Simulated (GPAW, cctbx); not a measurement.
# Bonding in Rb2MnTlBr6 as X-rays see it

Aim: compute the bonding part of the density of Rb2MnTlBr6, find which reflections carry it, and see how it biases an ordinary refinement.

The start was made by putting kin elements into a known structure type; the compound need not exist, or be stable, in this form. All numbers below are calculated.

### 1. Relax the structure

The density hangs on the geometry, so cell and atoms are relaxed first, with the symmetry held. The cutoff is set higher than for the density because stress converges slowly with plane waves.

Settings: GPAW 26.7.0, PBE, 570 eV, 2×2×2 k-points, Fermi–Dirac width 0.05 eV, spin-polarised, BFGS to 0.03 eV/Å.

```text
cell
1.0
     0.000000000    5.690000000    5.690000000
     5.690000000    0.000000000    5.690000000
     5.690000000    5.690000000    0.000000000
Tl Rb Br Mn
1 2 6 1
Direct
0.500000000 0.500000000 0.500000000
0.250000000 0.250000000 0.250000000
0.750000000 0.750000000 0.750000000
0.764900000 0.764900000 0.235100000
0.764900000 0.235100000 0.764900000
0.235100000 0.764900000 0.235100000
0.235100000 0.764900000 0.764900000
0.235100000 0.235100000 0.764900000
0.764900000 0.235100000 0.235100000
0.000000000 0.000000000 0.000000000
```

```console
$ OMP_NUM_THREADS=1 mpirun -n 4 gpaw python run.py > gpaw.log
```

```text
BFGS:    0      -35.034004        0.665300
BFGS:    1      -35.072408        0.634846
BFGS:    2      -35.197037        0.487731
BFGS:    3      -35.275025        0.084512
BFGS:    4      -35.277874        0.008782
cell  8.0247 8.0247 8.0247  60.00 60.00 60.00
volume 365.407 A^3, largest force 0.007 eV/A, largest stress 0.04 GPa
```

After 4 steps the volume has changed by -0.8 % and the energy by -0.244 eV; the largest stress left is 0.04 GPa. It took 2.5 min on 4 cores of Arm Neoverse V2 (shared host), peak memory 1.6 GiB.

Relaxed structure: Fm-3m (no. 225), a = 11.3487 Å, b = 11.3487 Å, c = 11.3487 Å, α = 90.00°, β = 90.00°, γ = 90.00°.

```
atom  mult.    x    y       z
 Tl1      4  1/2    0       0
 Rb1      8  1/4  3/4     3/4
 Br1     24    0    0  0.7740
 Mn1      4    0    0       0
```

### 2. The all-electron density

X-rays see the whole electron density, so the PAW density is rebuilt with its core regions. Subtracting spherical free atoms from the same code cancels the cores and leaves the deformation density Δρ, the part due to bonding.

Settings: PBE, 450 eV, 3×3×3 k-points, Fermi–Dirac width 0.05 eV, spin-polarised; primitive cell of 10 atoms.

```console
$ OMP_NUM_THREADS=1 mpirun -n 4 gpaw python run.py > gpaw.log
```

```text
|iter:   1|       0s |  -35.656617 | -0.26 |       |  +4.0094|
|iter:   2|       2s |  -35.577142 | -1.74 | -1.29 |  +4.0090|
|iter:   3|       4s |  -35.863422 | -1.23 | -1.32 |  +4.0033|
...
|iter:  11|      20s |  -35.233367c| -6.84 | -4.54c|  +4.0000|
|iter:  12|      22s |  -35.233367c| -7.38 | -5.00c|  +4.0000|
|iter:  13|      23s |  -35.233367c| -7.72c| -5.61c|  +4.0000|
```

```text
grid (80, 80, 80)  electrons 390.000  moved by bonding 1.592 e
deformation density beyond 0.5 A of the nuclei: max 0.091, min -0.058 e/A^3
atom        x       y       z   Voronoi charge  moment
Tl1    0.5000  0.5000  0.5000      0.248      -0.03
Rb2    0.2500  0.2500  0.2500      0.274       0.00
Rb3    0.7500  0.7500  0.7500      0.274       0.00
Br4    0.7740  0.7740  0.2260     -0.162      -0.01
Br5    0.7740  0.2260  0.7740     -0.162      -0.01
Br6    0.2260  0.7740  0.2260     -0.162      -0.01
Br7    0.2260  0.7740  0.7740     -0.162      -0.01
Br8    0.2260  0.2260  0.7740     -0.162      -0.01
Br9    0.7740  0.2260  0.2260     -0.162      -0.01
Mn10   0.0000  0.0000  0.0000      0.173       3.76
mean inner potential of superposed free atoms 11.085 V
total magnetic moment 4.000 muB
```

Deformation density in a plane through the shortest contact of the Br atom at the origin, in 0.01 e/Å³ (clipped at ±99); x from -1.6 to 4.2 Å, y from 2.4 down to -2.4 Å:

```text
  0   0   0  -1  -1   0   0   1   2   2   .   .  -1   3   2   0
  0   0   0   0   0   0   0   0   1   1  -4  -5  -2   1   1   0
  0   0   0   1   1   0   0   0   0   2   4   5   3   1   0   0
 -1   0   1   2   2   1   0   0  -1   0   3   5   2   0  -1   0
  0   0   1   3   4   2   1   1  -1  -3  -3  -1  -4  -3   0   1
  0   1  -1   0   .  -3   0   4   1  -3   6   .   4  -3   3   4
  1   0  -3   .   .   .  -2   6   3   1   .   .  -4  -1   5   5
  0   1  -1  -1   .  -3   0   4   1  -3   6   .   4  -3   3   4
  0   0   1   3   4   2   1   1  -1  -3  -3  -1  -3  -3   0   1
 -1   0   1   2   2   1   0   0  -1   0   3   5   2   0  -1   0
  0   0   0   1   1   0   0   0   0   2   4   5   4   1   0   0
  0   0   0   0   0   0   0   0   1   0  -4  -5  -2   1   1   0
  0   0   0  -1  -1   0   0   1   2   2   .   .  -1   3   2   0
```

Atoms in or within 0.15 Å of the plane: Br (0.0, 0.0), Mn (2.6, 0.0) Å. Dots mark points within about 0.45 Å of a nucleus; large values next to them are atomic features.

Br gains most (-0.16 e) and Rb loses most (+0.27 e), as electronegativity suggests. Such charges fall far short of formal ones, since overlapping free atoms already put density on their neighbours. Along the shortest contact from the Br atom at the map's origin, Br–Mn at 2.56 Å, Δρ is +0.06 e/Å³ at the midpoint and highest, +0.07, 1.15 Å from Br (points within 0.5 Å of a nucleus left out): a modest build-up. At the midpoints of other shortest contacts it is +0.01 (Tl–Br, 3.11 Å) e/Å³. Point values carry grid noise of about 0.01 e/Å³. The cell's moment is 4.00 μB; the largest inside an atomic sphere is 3.76 μB. The run needed 13 iterations, 33 s.

### 3. From the density to structure factors

The Fourier components of Δρ, added to those of the free atoms, give the static X-ray structure factors; the Mott–Bethe relation turns them into the Fourier components V of the potential that fast electrons feel.

```text
static structure factors of the conventional cell: F in electrons, V (Mott-Bethe) in volts
   h  k  l      d  |F| table  |F| free   |F| DFT   change   |V| free  |V| DFT  change %
   1  1  1  6.5522    98.935    98.650    97.935   -0.715     0.134    0.038    -71.8
   0  2  0  5.6743   402.939   402.504   403.531    1.027     1.834    1.730     -5.7
   0  2  2  4.0124   421.222   421.288   419.557   -1.731     2.224    2.311      3.9
   1  3  1  3.4218   242.429   242.408   242.514    0.107     0.731    0.727     -0.5
   2  2  2  3.2761   565.688   566.155   568.680    2.525     3.629    3.544     -2.3
   0  4  0  2.8372  1257.418  1257.539  1259.259    1.720     6.385    6.341     -0.7
   1  3  3  2.6036   363.742   364.055   364.275    0.220     1.337    1.332     -0.3
   0  4  2  2.5376   310.394   310.070   310.482    0.412     1.233    1.225     -0.7
   2  4  2  2.3165   338.184   337.594   338.562    0.968     1.316    1.300     -1.2
   3  3  3  2.1841   472.060   472.467   472.621    0.154     1.782    1.780     -0.1
   1  5  1  2.1841    15.303    15.161    15.336    0.176     0.553    0.550     -0.5
   0  4  4  2.0062  1090.296  1089.995  1089.352   -0.643     4.682    4.690      0.2
   1  5  3  1.9183   107.360   107.581   107.591    0.010     0.057    0.057     -0.2
   2  4  4  1.8914   248.898   248.340   248.193   -0.147     0.822    0.824      0.2
```

The largest X-ray change is +2.52 e on 222, 0.4 % of |F|. For electrons V goes as (Z − F)/g², so a change of F counts against Z − F, which is small at low angle and wherever the atoms' terms cancel: |V| of 111 moves by -71.8 % (0.13 to 0.04 V) against -0.7 % in |F|. These compare absolute values; so weak a component may also change sign. The tabulated Hartree–Fock atoms differ from the free DFT atoms by up to 0.59 e, so the choice of reference atom matters too.

### 4. Which functional?

The same geometry is run with other functionals, to see whether the bonding signal is larger than the spread between approximations. Free atoms are LDA for LDA and PBE otherwise; meta-GGAs and hybrids keep PBE cores. Any other changed setting is in the row's label.

```
   run  ΔF 222 (e)  ΔF 022 (e)  ΔF 040 (e)  q(Br) (e)  moved (e)     time
   PBE      +2.525      -1.731      +1.720     -0.162      1.592     33 s
   LDA      +2.067      -1.627      +1.316     -0.151      1.436     27 s
r2SCAN      +2.890      -2.006      +2.044     -0.186      1.805  1.7 min
```

At the base's settings ΔF(222) spans +2.067 to +2.890 e, a spread of 33 % of the PBE value; over the three listed reflections the spread is at most 42 %, so the sign holds and the size hangs on the functional. Times are from shared hosts.

### 5. Refining ordinary atoms against data with bonding

Routine crystallography fits spherical atoms. To see the bias, intensities are simulated from tabulated atoms plus the DFT change ΔF, so that bonding alone can misfit (16864 reflections of the full sphere, merged to the counts below, to 0.45 Å, 1.5 % proportional noise plus counting noise, assumed isotropic U as listed, Δρ smeared by the mean U) and refined with cctbx over different ranges.

```csv
range,data,R1,GooF,U Tl1 (true 0.0057),U Rb1 (true 0.0077),U Br1 (true 0.0078),U Mn1 (true 0.0088),largest shift (Å),"Δρ max, min (e/Å³)"
all data,482,0.0030,0.93,0.0057,0.0077,0.0078,0.0088,0.0000,"0.28, -0.26"
"low resolution, d > 0.84",95,0.0022,1.02,0.0057,0.0077,0.0078,0.0087,0.0000,"0.06, -0.11"
"high order, d < 0.75",355,0.0035,0.91,0.0057,0.0077,0.0078,0.0088,0.0000,"0.23, -0.21"
"occupancies free, d > 0.7",149,0.0024,0.97,0.0057,0.0077,0.0077,0.0090,0.0001,"0.13, -0.13"
```

With all data GooF is 0.93, so at this noise the bonding hardly shows; the top residual peak lies 1.09 Å from Br and 1.48 Å from Mn. No U is off by more than 3 s.u. at low resolution. With Tl1 held at 1 and the scale free, the other occupancies refine to Rb1 0.998(0.001), Br1 0.999(0.001) and Mn1 1.005(0.002), within three s.u. of full.

### 6. Answer

Bonding moves 1.59 e in the primitive cell of Rb2MnTlBr6 and changes the structure factors of the conventional cell in the table above by at most 2.52 e (222, 0.4 %), and among reflections above 2 % of the strongest by up to 0.7 % (111). The shortest bond, Br–Mn, has Δρ = +0.06 e/Å³ at its midpoint. At the base's settings ΔF(222) spans +2.067 to +2.890 e, a spread of 33 % of the PBE value; over the three listed reflections the spread is at most 42 %, so the sign holds and the size hangs on the functional. With all data GooF is 0.93, so at this noise the bonding hardly shows. Limits: static density, frozen cores, no spin–orbit coupling; a ferromagnetic start is the only order tried, and the real ground state may be antiferromagnetic or insulating; no Hubbard U on Mn.

[Outputs are excerpts: Python notices, other lines and further rows are left out; steps that failed or that the build refused (PBEsol, TPSS) are not shown.]

[Logs are printed without paths, hosts, clocks, repeated set-up lines and the standing remarks that a program may print on its own settings, such as how far it seeks lower states.]
